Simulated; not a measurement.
## Pb2C (model cell, started as cuprite): from the cell to its phonons

Wanted: phonon frequencies of Pb2C (model cell, started as cuprite) and what follows from them.

Program: an electronic-structure code. Level of theory: DFT PBEsol, scalar-relativistic, plane waves, PAW. Results are calculated unless marked as measured.

The structure was built from a prototype and need not be the compound's stable phase.

## Step 1: Starting point

The structure is cubic, space group Pn-3m (No. 224). Conventional cell: a = 5.467 Å, b = 5.467 Å, c = 5.467 Å, α = 90.00°, β = 90.00°, γ = 90.00°. C has 4 Pb at 2.37 Å nearest. Pb has 2 C at 2.37 Å nearest. Farther neighbours are not listed.

## Step 2: Bringing the structure to rest

The cell and atoms are relaxed, since residual forces and stress would shift the frequencies.

The input, input.yaml:

```yaml
crystal:
  lattice:
    - [5.46681, 0.0, 0.0]
    - [0.0, 5.46681, 0.0]
    - [0.0, 0.0, 5.46681]
  atoms:
    - { symbol: C, position: [0.0, 0.0, 0.0] }
    - { symbol: C, position: [0.5, 0.5, 0.5] }
    - { symbol: Pb, position: [0.25, 0.25, 0.25] }
    - { symbol: Pb, position: [0.75, 0.75, 0.25] }
    - { symbol: Pb, position: [0.75, 0.25, 0.75] }
    - { symbol: Pb, position: [0.25, 0.75, 0.75] }
kpoints:
  mp_grid: { grid: [6, 6, 6] }
hamiltonian:
  xc: pbesol
scf:
  occupations: { method: gaussian, width: 0.1 }
output:
  forces: true
  stress: true
  eigenvalues: true
relax:
  adjacent_minimum: "off"
  f_tol: 0.005
  max_steps: 80
  cell: { stress_tol: 0.05 }
```

Started as:

```bash
$ dft run input.yaml --threads 8 --pin off --max-ram 14336MiB --backend cpu --events-out ev --progress --plain --runs-dir out
```

Numbers of over 12 decimals in the logs are rounded to 6 here.

Output:

```text
Engine: dft, aarch64-unknown-linux-gnu
Pseudopotentials: kind: paw
Pseudopotential: C, paw, valence charge 4, recommended cutoff 420 eV (normal), C.paw
Pseudopotential: Pb, paw, valence charge 14, recommended cutoff 420 eV (normal), Pb.paw
Functional definition: PBEsol
  exchange = pbesol_x
  correlation = pbesol_c
Crystal: 6 atoms, lattice volume = 163.381 Å³
Basis set: ecut = 420 eV, 3191 PW (Γ), exchange–correlation on 80×80×80 points (8 copies of the dense FFT grid, shifted against one another)
Bands: 39, of which v1, the nominal top of the filled ones, is band 32 counted from 1 (31 counted from 0)
Symmetry: 48 space group operations
Space group: Pn-3m (ITA 224), of the structure as read, at distance tolerance 5.5e-5 Å
k-points: 20 of 216
Non-local potential: C, projectors of the file, l = 0: 2, l = 1: 2, l = 2: 1
Non-local potential: Pb, projectors of the file, l = 0: 2, l = 1: 2, l = 2: 2, l = 3: 2
PAW form: soft (Blöchl's): semilocal exchange-correlation on the pseudo side does not see the compensation charge
PAW frozen core: C, regenerated for the run's functional, and the local potential with it (the file was generated under x = pbe(κ = 0.804, μ = 0.219515), c = pbe(β = 0.066725))
PAW frozen core: Pb, regenerated for the run's functional, and the local potential with it (the file was generated under x = pbe(κ = 0.804, μ = 0.219515), c = pbe(β = 0.066725))
PAW one-centre angular grid: C, 110 points (default); XC on 64 Gauss nodes
PAW one-centre angular grid: Pb, 590 points (default); XC on 64 Gauss nodes
Initial density: superposition of atomic densities (neutral atoms: chi_scale 0, normalization atom), corrected by the library's trained network
Initial wavefunctions: pseudopotential atomic-orbital guess
Functional: x = pbesol(κ = 0.804, μ = 0.123457), c = pbesol(β = 0.046)
SCF iter   1: F=—  HF=-47504.117979 eV  |F-HF|=—  |Δ(HF+E_count)|=         —  Δρ=1.09e-2  dr2=3.87e-1  ethr=1.77e-3  ⟨swp⟩=9.2  Hψ=3688  notcnv=0
preconditioner: auto → Kerker (q_TF=auto, 2.334 Å⁻¹)  [metal: Δε(μ)=0.020 eV  Ē_g=14.387 eV  σ=0.100 eV  W_gap=0.11  n_scr=32 (ndim 8)  ℏωp=23.2 eV  f_vac=0.000  D(μ)=5.20/eV (n_scr^D=32)]
SCF iter   2: F=—  HF=-47504.061326 eV  |F-HF|=—  |Δ(HF+E_count)|=   5.67e-2  Δρ=4.50e-3  dr2=7.46e-2  ethr=6.04e-4  ⟨swp⟩=1.9  Hψ=996  notcnv=0  defer=2
SCF iter   3: F=—  HF=-47504.048494 eV  |F-HF|=—  |Δ(HF+E_count)|=   1.28e-2  Δρ=6.90e-4  dr2=8.06e-4  ethr=1.17e-4  ⟨swp⟩=2.0  Hψ=922  notcnv=0  defer=2
SCF iter   4: F=—  HF=-47504.048541 eV  |F-HF|=—  |Δ(HF+E_count)|=   4.75e-5  Δρ=1.15e-4  dr2=2.15e-5  ethr=1.26e-6  ⟨swp⟩=2.1  Hψ=987  notcnv=0  defer=2
SCF iter   5: F=—  HF=-47504.048566 eV  |F-HF|=—  |Δ(HF+E_count)|=   2.45e-5  Δρ=3.71e-5  dr2=2.90e-6  ethr=3.37e-8  ⟨swp⟩=2.8  Hψ=1404  notcnv=0  defer=7
SCF iter   6: F=-47504.048566 eV  HF=-47504.048566 eV  |F-HF|=1.53e-9  |Δ(HF+E_count)|=   4.81e-7  Δρ=5.56e-6  dr2=4.94e-8  ethr=1.56e-10  ⟨swp⟩=10.6  Hψ=4342  notcnv=0
SCF 1 converged in 6 iterations: F = -47504.048566 eV  dr2 = 4.94e-8
  greatest PAW one-centre occupation: 0.979 electrons in one spin orbital (limit 2), on the Pb atom at site 4 (counted from 0), in its partial waves of l = 2
relax step   1: F+E_penalty+E_count = -47504.04856603 eV  Δ(F+E_penalty+E_count) = +0.000e0 eV  max|allowed force component| = 3.855e-18 eV/Å  Δτ_max = 0.0000 Å  P = -3.126 GPa  Ω = 163.381 Å³  (6 SCF iters, dr2 threshold 1.00e-7 eV, accepted)
Crystal: 6 atoms, lattice volume = 146.819 Å³
Basis set: ecut = 420 eV, 2897 PW (Γ), exchange–correlation on 80×80×80 points (8 copies of the dense FFT grid, shifted against one another)
Initial density: handed on by an earlier stage of this run
Initial wavefunctions: those handed on with the density
iter 1 solved again at ethr=2.70e-4 eV; its pass at ethr=3.10e-3 eV (dr2=1.73e-1 eV) is discarded
SCF iter   1: F=—  HF=-47504.220348 eV  |F-HF|=—  |Δ(HF+E_count)|=         —  Δρ=8.61e-3  dr2=1.79e-1  ethr=2.70e-4  ⟨swp⟩=1.2  Hψ=4871  notcnv=0
preconditioner: auto → Kerker (q_TF=auto, 2.376 Å⁻¹)  [metal: Δε(μ)=0.025 eV  Ē_g=14.640 eV  σ=0.100 eV  W_gap=0.14  n_scr=26 (ndim 8)  ℏωp=24.5 eV  f_vac=0.000  D(μ)=4.49/eV (n_scr^D=26)]
SCF iter   2: F=—  HF=-47504.192376 eV  |F-HF|=—  |Δ(HF+E_count)|=   2.80e-2  Δρ=4.06e-3  dr2=3.82e-2  ethr=2.70e-4  ⟨swp⟩=1.9  Hψ=860  notcnv=0
SCF iter   3: F=—  HF=-47504.186029 eV  |F-HF|=—  |Δ(HF+E_count)|=   6.35e-3  Δρ=7.20e-4  dr2=5.30e-4  ethr=5.97e-5  ⟨swp⟩=2.0  Hψ=940  notcnv=0
SCF iter   4: F=—  HF=-47504.186135 eV  |F-HF|=—  |Δ(HF+E_count)|=   1.06e-4  Δρ=1.71e-4  dr2=5.89e-5  ethr=8.28e-7  ⟨swp⟩=2.1  Hψ=1022  notcnv=0
SCF iter   5: F=—  HF=-47504.186138 eV  |F-HF|=—  |Δ(HF+E_count)|=   3.75e-6  Δρ=5.78e-5  dr2=1.00e-5  ethr=9.21e-8  ⟨swp⟩=2.0  Hψ=1010  notcnv=0
SCF iter   6: F=-47504.186138 eV  HF=-47504.186138 eV  |F-HF|=1.78e-7  |Δ(HF+E_count)|=   5.95e-7  Δρ=1.36e-5  dr2=5.09e-7  ethr=9.37e-10  ⟨swp⟩=7.2  Hψ=4014  notcnv=0
SCF 2 converged in 6 iterations: F = -47504.186138 eV  dr2 = 5.09e-7
  greatest PAW one-centre occupation: 0.979 electrons in one spin orbital (limit 2), on the Pb atom at site 5 (counted from 0), in its partial waves of l = 2
relax step   2: F+E_penalty+E_count = -47504.18613761 eV  Δ(F+E_penalty+E_count) = -1.376e-1 eV  max|allowed force component| = 9.252e-17 eV/Å  Δτ_max = 0.0000 Å  P = +1.034 GPa  Ω = 146.819 Å³  energy of the carried Pulay correction = +7.482e-3 eV  (6 SCF iters, dr2 threshold 6.00e-7 eV, accepted)
Crystal: 6 atoms, lattice volume = 150.613 Å³
Basis set: ecut = 420 eV, 2945 PW (Γ), exchange–correlation on 80×80×80 points (8 copies of the dense FFT grid, shifted against one another)
iter 1 solved again at ethr=1.92e-5 eV; its pass at ethr=3.10e-3 eV (dr2=1.23e-2 eV) is discarded
SCF iter   1: F=—  HF=-47504.196886 eV  |F-HF|=—  |Δ(HF+E_count)|=         —  Δρ=2.31e-3  dr2=1.35e-2  ethr=1.92e-5  ⟨swp⟩=2.0  Hψ=4499  notcnv=0
preconditioner: auto → Kerker (q_TF=auto, 2.366 Å⁻¹)  [metal: Δε(μ)=0.037 eV  Ē_g=14.642 eV  σ=0.100 eV  W_gap=0.20  n_scr=32 (ndim 8)  ℏωp=24.2 eV  f_vac=0.000  D(μ)=4.42/eV (n_scr^D=26)]
SCF iter   2: F=—  HF=-47504.194771 eV  |F-HF|=—  |Δ(HF+E_count)|=   2.11e-3  Δρ=1.05e-3  dr2=2.69e-3  ethr=1.92e-5  ⟨swp⟩=1.9  Hψ=825  notcnv=0
SCF iter   3: F=—  HF=-47504.194298 eV  |F-HF|=—  |Δ(HF+E_count)|=   4.73e-4  Δρ=1.88e-4  dr2=3.58e-5  ethr=4.20e-6  ⟨swp⟩=2.0  Hψ=943  notcnv=0
SCF iter   4: F=—  HF=-47504.194307 eV  |F-HF|=—  |Δ(HF+E_count)|=   8.45e-6  Δρ=3.75e-5  dr2=3.07e-6  ethr=5.60e-8  ⟨swp⟩=2.0  Hψ=1045  notcnv=0
iter 5 did not close the SCF: its close was put off for the readings that it lacked (scf_convergence_deferred on its scf_iter line)
SCF iter   5: F=-47504.194307 eV  HF=-47504.194307 eV  |F-HF|=2.43e-7  |Δ(HF+E_count)|=   4.23e-7  Δρ=1.22e-5  dr2=4.89e-7  ethr=4.79e-9  ⟨swp⟩=2.1  Hψ=1098  notcnv=0
SCF iter   6: F=-47504.194307 eV  HF=-47504.194307 eV  |F-HF|=4.07e-9  |Δ(HF+E_count)|=   3.91e-8  Δρ=3.21e-6  dr2=2.74e-8  ethr=7.64e-10  ⟨swp⟩=5.3  Hψ=3547  notcnv=0
SCF 3 converged in 6 iterations: F = -47504.194307 eV  dr2 = 2.74e-8
  greatest PAW one-centre occupation: 0.979 electrons in one spin orbital (limit 2), on the Pb atom at site 3 (counted from 0), in its partial waves of l = 2
relax step   3: F+E_penalty+E_count = -47504.19430703 eV  Δ(F+E_penalty+E_count) = -8.169e-3 eV  max|allowed force component| = 1.735e-17 eV/Å  Δτ_max = 0.0000 Å  P = -0.163 GPa  Ω = 150.613 Å³  energy of the carried Pulay correction = +5.698e-3 eV  (6 SCF iters, dr2 threshold 6.00e-7 eV, accepted)
[...]
relax step   4: F+E_penalty+E_count = -47504.19483242 eV  Δ(F+E_penalty+E_count) = -5.254e-4 eV  max|allowed force component| = 1.889e-17 eV/Å  Δτ_max = 0.0000 Å  P = -0.007 GPa  Ω = 150.086 Å³  energy of the carried Pulay correction = +5.943e-3 eV  (6 SCF iters, dr2 threshold 6.61e-8 eV, accepted)
Basis set: ecut = 420 eV, 2945 PW (Γ), exchange–correlation on 72×72×72 points (8 copies of the dense FFT grid, shifted against one another)
Initial wavefunctions: pseudopotential atomic-orbital guess (no wavefunctions were taken with the density)
iter 1 solved again at ethr=2.57e-7 eV; its pass at ethr=3.10e-3 eV (dr2=1.65e-4 eV) is discarded
SCF iter   1: F=—  HF=-47504.190516 eV  |F-HF|=—  |Δ(HF+E_count)|=         —  Δρ=1.51e-4  dr2=7.28e-6  ethr=2.57e-7  ⟨swp⟩=4.2  Hψ=6138  notcnv=0
preconditioner: auto → Kerker (q_TF=auto, 2.367 Å⁻¹)  [metal: Δε(μ)=0.038 eV  Ē_g=14.634 eV  σ=0.100 eV  W_gap=0.21  n_scr=32 (ndim 8)  ℏωp=24.2 eV  f_vac=0.000  D(μ)=4.54/eV (n_scr^D=26)]
SCF iter   2: F=—  HF=-47504.190569 eV  |F-HF|=—  |Δ(HF+E_count)|=   5.29e-5  Δρ=7.76e-5  dr2=1.50e-6  ethr=1.14e-8  ⟨swp⟩=2.4  Hψ=1095  notcnv=0
SCF iter   3: F=—  HF=-47504.190562 eV  |F-HF|=—  |Δ(HF+E_count)|=   6.52e-6  Δρ=9.45e-6  dr2=3.04e-8  ethr=2.35e-9  ⟨swp⟩=3.0  Hψ=1482  notcnv=0
SCF iter   4: F=—  HF=-47504.190562 eV  |F-HF|=—  |Δ(HF+E_count)|=   2.79e-8  Δρ=5.49e-7  dr2=4.81e-10  ethr=4.75e-11  ⟨swp⟩=2.0  Hψ=1022  notcnv=0
iter 5 did not close the SCF: its close was put off for the readings that it lacked (scf_convergence_deferred on its scf_iter line)
SCF iter   5: F=-47504.190562 eV  HF=-47504.190562 eV  |F-HF|=7.28e-12  |Δ(HF+E_count)|=  1.67e-10  Δρ=1.89e-7  dr2=3.28e-11  ethr=1.00e-12  ⟨swp⟩=2.1  Hψ=1423  notcnv=0
SCF iter   6: F=-47504.190562 eV  HF=-47504.190562 eV  |F-HF|=1.46e-11  |Δ(HF+E_count)|=  7.28e-12  Δρ=4.12e-8  dr2=4.53e-12  ethr=1.00e-12  ⟨swp⟩=6.8  Hψ=3226  notcnv=0
SCF 5 converged in 6 iterations: F = -47504.190562 eV  dr2 = 4.53e-12
relax step   5: F+E_penalty+E_count = -47504.19056224 eV  Δ(F+E_penalty+E_count) = +4.270e-3 eV  max|allowed force component| = 1.850e-17 eV/Å  Δτ_max = 0.0000 Å  P = -0.045 GPa  Ω = 150.086 Å³  stress off target by 4.52e-2 GPa  SCF on the basis re-selected at this cell (its energy is not comparable with the rows above)  (6 SCF iters)
basis re-selected at this cell: Δ(F+E_penalty+E_count) = +4.270e-3 eV, ΔP = -0.038 GPa vs the last step (what re-selecting the basis moved, of the pressure what is left beyond the Pulay correction that the steps carried, after the strain that the cell walked since its last selection, with what the two solves' SCF thresholds leave and, on support functions, any second-order correction that the steps lacked; it is no measure of the basis error at this ecutwfc). The dense FFT grid was sized anew with the basis: this SCF ran on 36×36×36 points, the steps before it on 40×40×40, so part of this shift can come from that change (see relax.cell in the input reference). [rest of the remark cut]
SCF converged after 6 iterations
Free energy (F): -47504.190562 eV
Harris-Foulkes:  -47504.190562 eV  (|F-HF|=1.46e-11)
Internal energy: -47504.167864 eV  (E = F + TS)
E sigma→0 (E₀):  -47504.179213 eV
Entropy (-TS):   -0.022698 eV (-3.783 meV/atom)
Fermi energy:    9.040736 eV
--- Per-component energies (eV) ---
  E_band       = -223.378561
  E_kinetic    = 1321.020952
  E_local      = -4669.513123  (includes V_loc(G=0)·N_el)
  E_nonlocal   = 1465.538193
  E_hartree    = 1832.377117
  E_xc         = -964.225827
  E_vxc        = -640.676325  (∫ρ·V_xc dr)
  E_paw        = -41218.640190  (= ΣΔE_a)
  E_vpaw       = -1364.502774  (= ΣTr[D̂ρ^β])
  E_aug_tail   = 0.000179  (compensation charges beyond the density's cutoff)
  E_ewald      = -5271.015832
  E_core_change = 0.290667  (= ΣΔE_core)
  E_smearing   = -0.022698  (= −TS)
  E_closure    = 0.000000  (closes the sum)
  Σ components = -47504.190562   (vs F -47504.190562, Δ=0.00e0)
--- Forces (eV/Å), atoms counted from 1 ---
  atom   1  C      0.00000000     0.00000000     0.00000000
  atom   2  C     -0.00000000    -0.00000000    -0.00000000
  atom   3  Pb     0.00000000    -0.00000000    -0.00000000
  atom   4  Pb    -0.00000000    -0.00000000    -0.00000000
  atom   5  Pb     0.00000000     0.00000000     0.00000000
  atom   6  Pb     0.00000000     0.00000000     0.00000000
  max |Σ_I F_I| component: 1.39e-27 eV/Å
--- Stress (GPa, compression-positive) ---
       -0.045241       0.000000       0.000000
        0.000000      -0.045241       0.000000
        0.000000       0.000000      -0.045241
  P = ⅓ Tr σ = -0.0452 GPa (-0.452 kbar)
--- Band table (eV; the first three rows and the last of 20) ---
  k-point 0: bands = [... 28 lower, 5.5941, 6.4666, 6.4666, 10.4360, 10.4360, 10.4360, 10.8566, 10.8566, ... 3 higher]
  k-point 1: bands = [... 28 lower, 6.4343, 6.6451, 6.9510, 9.8824, 9.8824, 10.2301, 10.2347, 11.2568, ... 3 higher]
  k-point 2: bands = [... 28 lower, 7.1695, 7.5942, 8.1877, 9.0827, 9.4938, 9.4938, 9.6195, 11.0565, ... 3 higher]
  k-point 19: bands = [... 28 lower, 6.7307, 8.7475, 8.7475, 8.7475, 10.2752, 10.2752, 10.2752, 12.4925, ... 3 higher]
--- Relaxed structure (4 steps of the walk, 4 accepted, 1 SCFs on fresh bases) ---
  F+E_penalty+E_count = -47504.19056224 eV   max|allowed force component| = 1.850e-17 eV/Å   (the final SCF, on the basis selected at the relaxed cell)
  cell:  # Å, volume = 150.0857 Å³
    - [5.314304, 0, 0]
    - [0, 5.314304, 0.0]
    - [0, 0.0, 5.314304]
  atoms:
    - { symbol: C, position: [0, 0, 0] }
    - { symbol: C, position: [0.500000, 0.500000, 0.500000] }
    - { symbol: Pb, position: [0.250000, 0.250000, 0.250000] }
    - { symbol: Pb, position: [0.750000, 0.750000, 0.250000] }
    - { symbol: Pb, position: [0.750000, 0.250000, 0.750000] }
    - { symbol: Pb, position: [0.250000, 0.750000, 0.750000] }
```

Run time: 6.1 s. Hardware: 8 threads of Arm Neoverse V2, shared host; peak memory 0.67 GiB; 43 s of CPU time.

Step by step:

```
step  energy less that of the first step (eV)  largest force component (eV/Å)  pressure (GPa)  volume (Å³)
   1                                   0.0000                          0.0000           -3.13       163.38
   2                                  -0.1376                          0.0000            1.03       146.82
   3                                  -0.1457                          0.0000           -0.16       150.61
   4                                  -0.1463                          0.0000           -0.01       150.09
  5*                                  -0.1420                          0.0000           -0.05       150.09
```

Relaxation steps marked * repeat the geometry before them on a plane-wave basis chosen anew for their cell, so energy and pressure can jump there.

Forces are held to the 48 operations that the run works with; a distortion that breaks them can't arise in this run.

```
conventional cell, symmetrised  before  after  change
                         a (Å)   5.467  5.314  -2.8 %
                         b (Å)   5.467  5.314  -2.8 %
                         c (Å)   5.467  5.314  -2.8 %
              volume (Å³/atom)   27.23  25.01  -8.1 %
```

Final coordinates:

```cif
data_structure
_symmetry_space_group_name_H-M 'P 1'
_symmetry_Int_Tables_number 1
_cell_length_a 5.3143
_cell_length_b 5.3143
_cell_length_c 5.3143
_cell_angle_alpha 90.000
_cell_angle_beta 90.000
_cell_angle_gamma 90.000
_cell_volume 150.09
loop_
_atom_site_label
_atom_site_type_symbol
_atom_site_fract_x
_atom_site_fract_y
_atom_site_fract_z
_atom_site_occupancy
C1 C 0.00000 0.00000 0.00000 1
C2 C 0.50000 0.50000 0.50000 1
Pb3 Pb 0.25000 0.25000 0.25000 1
Pb4 Pb 0.75000 0.75000 0.25000 1
Pb5 Pb 0.75000 0.25000 0.75000 1
Pb6 Pb 0.25000 0.75000 0.75000 1
```

This step gave:

| Property | Result |
| --- | --- |
| pressure | -0.04524 GPa |
| volume per atom | 25.01 Å³ |
| gap on the k-mesh | 0 eV |

In this step the volume went from 27.23 to 25.01 Å³/atom.

## Step 3: Bringing the structure to rest

The relaxation is repeated from its end on the same settings, as a check that it has come to rest.

input.yaml, as its differences from that of step 2:

```diff
@@ -2,5 +2,5 @@
   lattice:
-    - [5.46681, 0.0, 0.0]
-    - [0.0, 5.46681, 0.0]
-    - [0.0, 0.0, 5.46681]
+    - [5.3143041857, 0.0, 0.0]
+    - [0.0, 5.3143041857, 0.0]
+    - [0.0, 0.0, 5.3143041857]
   atoms:
@@ -22,2 +22,6 @@
   eigenvalues: true
+  write_density: true
+  write_potential: true
+  elf: true
+  volumetric_format: npy
 relax:
```

Output:

```text
[...]
Crystal: 6 atoms, lattice volume = 150.086 Å³
Basis set: ecut = 420 eV, 2945 PW (Γ), exchange–correlation on 72×72×72 points (8 copies of the dense FFT grid, shifted against one another)
Bands: 39, of which v1, the nominal top of the filled ones, is band 32 counted from 1 (31 counted from 0)
Symmetry: 48 space group operations
[...]
k-points: 20 of 216
[...]
cell:  # Å, volume = 150.0857 Å³
    - [5.3143041857, 0.0, 0.0]
    - [0.0, 5.3143041857, 0.0]
    - [0.0, 0.0, 5.3143041857]
  atoms:
    - { symbol: C, position: [0.0, 0.0, 0.0] }
    - { symbol: C, position: [0.500000, 0.500000, 0.500000] }
    - { symbol: Pb, position: [0.250000, 0.250000, 0.250000] }
    - { symbol: Pb, position: [0.75, 0.75, 0.250000] }
    - { symbol: Pb, position: [0.75, 0.250000, 0.75] }
    - { symbol: Pb, position: [0.250000, 0.75, 0.75] }
[key lines of the parts left out:]
SCF converged after 9 iterations
Free energy (F): -47504.190562 eV
Fermi energy:    9.040735 eV
P = ⅓ Tr σ = -0.0452 GPa (-0.452 kbar)
```

Elapsed: 2.9 s, on 8 threads; peak memory 0.64 GiB; 20 s of CPU time.

Little changed from the start: no atom moved by 0.005 Å and no cell edge by 0.1 %.

In this step the volume went from 25.01 to 25.01 Å³/atom.

## Step 4: Tight relaxation

Phonons need a cell at rest on their own settings, so the relaxation is repeated with tight tolerances on forces and stress on the k mesh and occupations of the first response run.

input.yaml, the sections that differ from step 3:

```yaml
scf:
  occupations: { method: methfessel_paxton, width: 0.15 }
output:
  forces: true
  stress: true
  eigenvalues: true
relax:
  adjacent_minimum: "off"
  f_tol: 0.001
  max_steps: 60
  cell: { stress_tol: 0.01 }
# crystal, kpoints, hamiltonian: as in step 3
```

Output:

```text
[...]
Crystal: 6 atoms, lattice volume = 150.086 Å³
Basis set: ecut = 420 eV, 2945 PW (Γ), exchange–correlation on 72×72×72 points (8 copies of the dense FFT grid, shifted against one another)
Bands: 39, of which v1, the nominal top of the filled ones, is band 32 counted from 1 (31 counted from 0)
Symmetry: 48 space group operations
[...]
k-points: 20 of 216
[...]
cell:  # Å, volume = 149.9004 Å³
    - [5.312117, 0, 0]
    - [0, 5.312117, 0.0]
    - [0.0, 0.0, 5.312117]
  atoms:
    - { symbol: C, position: [0, 0, 0] }
    - { symbol: C, position: [0.5, 0.5, 0.5] }
    - { symbol: Pb, position: [0.25, 0.25, 0.25] }
    - { symbol: Pb, position: [0.750000, 0.750000, 0.25] }
    - { symbol: Pb, position: [0.750000, 0.25, 0.750000] }
    - { symbol: Pb, position: [0.25, 0.750000, 0.750000] }
[key lines of the parts left out:]
SCF converged after 5 iterations
Free energy (F): -47504.182598 eV
Fermi energy:    9.055357 eV
P = ⅓ Tr σ = -0.0009 GPa (-0.009 kbar)
```

The job ended after 4.4 s (8 threads; peak memory 0.64 GiB; 31 s of CPU time).

Little changed from the start: no atom moved by 0.005 Å and no cell edge by 0.1 %.

Numbers from this step:

```
pressure        : -8.63e-4 GPa
volume per atom : 24.98 Å³
```

The forces vanish by symmetry and the pressure is -0.001 GPa, within the tolerances set. The cell now holds 24.98 Å³/atom.

[end of part 1 of 2]

[Logs are printed without paths, hosts, clocks, repeated set-up lines and the standing remarks that a program may print on its own settings, such as how far it seeks lower states.]

[Hosts, paths, dates, database ids (printed as entryN), source tags and the programs' standing remarks are cut or masked in the printed files.]
